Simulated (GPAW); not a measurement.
# Calculated records

```xyz
15
Lattice="9.000 0.000 0.000 0.000 9.000 0.000 0.000 0.000 32.400" Properties=species:S:1:pos:R:3 subject="Settings that the conductance of a Rh chain with an O atom bridging one bond needs" method="GPAW LCAO, PAW setups; Landauer transmission from Green's functions with principal layers (ASE), zero bias (and 1 further level or step)" program="GPAW 26.7.0" settings_of_one_run="DZP basis, PBE, grid spacing 0.18 Å, smearing width 0.1 eV, energies (-2, 2, 0.05) eV, broadening 0.0001 eV, 1×1×3 SCF mesh, 10 k-points along the leads, period 11.5 Å, temperature 300 K, bias (0.1, 0.2, 0.5, 1, 1.5, 2) V" cost="18 runs, 2.1 h in all on 1 thread of Intel Xeon Platinum 8259CL at 2.50GHz (Skylake/Cascade Lake), shared host (the runs of this entry)" notes="This run has no spin polarisation, although Rh can carry a moment. The geometry was built from estimated bond lengths and not relaxed, so the numbers describe this model structure. The run had no spin polarisation, so a magnetic state, which chains and small molecules with open shells often have, wasn’t tested. The currents use the zero-bias T(E) throughout, which holds only while the bias is small against the distance to the nearest feature." conductance_at_the_base_settings="2.60 G₀" range_over_the_density_threshold_1p0e_6_to_0p1="2.57 to 2.61 G₀" range_over_the_grid_spacing_0p14_to_0p3_a="2.59 to 2.61 G₀" range_over_the_smearing_0p01_to_0p4_ev="2.47 to 2.67 G₀" range_over_the_k_points_along_the_lead_2_to_30="2.52 to 2.61 G₀"
Rh    4.500    4.500    1.150
Rh    4.500    4.500    3.450
Rh    4.500    4.500    5.750
Rh    4.500    4.500    8.050
Rh    4.500    4.500   10.350
Rh    4.500    4.500   12.650
Rh    4.500    4.500   14.950
O     5.586    4.500   16.200
Rh    4.500    4.500   17.450
Rh    4.500    4.500   19.750
Rh    4.500    4.500   22.050
Rh    4.500    4.500   24.350
Rh    4.500    4.500   26.650
Rh    4.500    4.500   28.950
Rh    4.500    4.500   31.250
```

[Logs are printed without paths, hosts, clocks, repeated set-up lines and the standing remarks that a program may print on its own settings, such as how far it seeks lower states.]

[Hosts, paths, dates, database ids (printed as entryN), source tags and the programs' standing remarks are cut or masked in the printed files.]
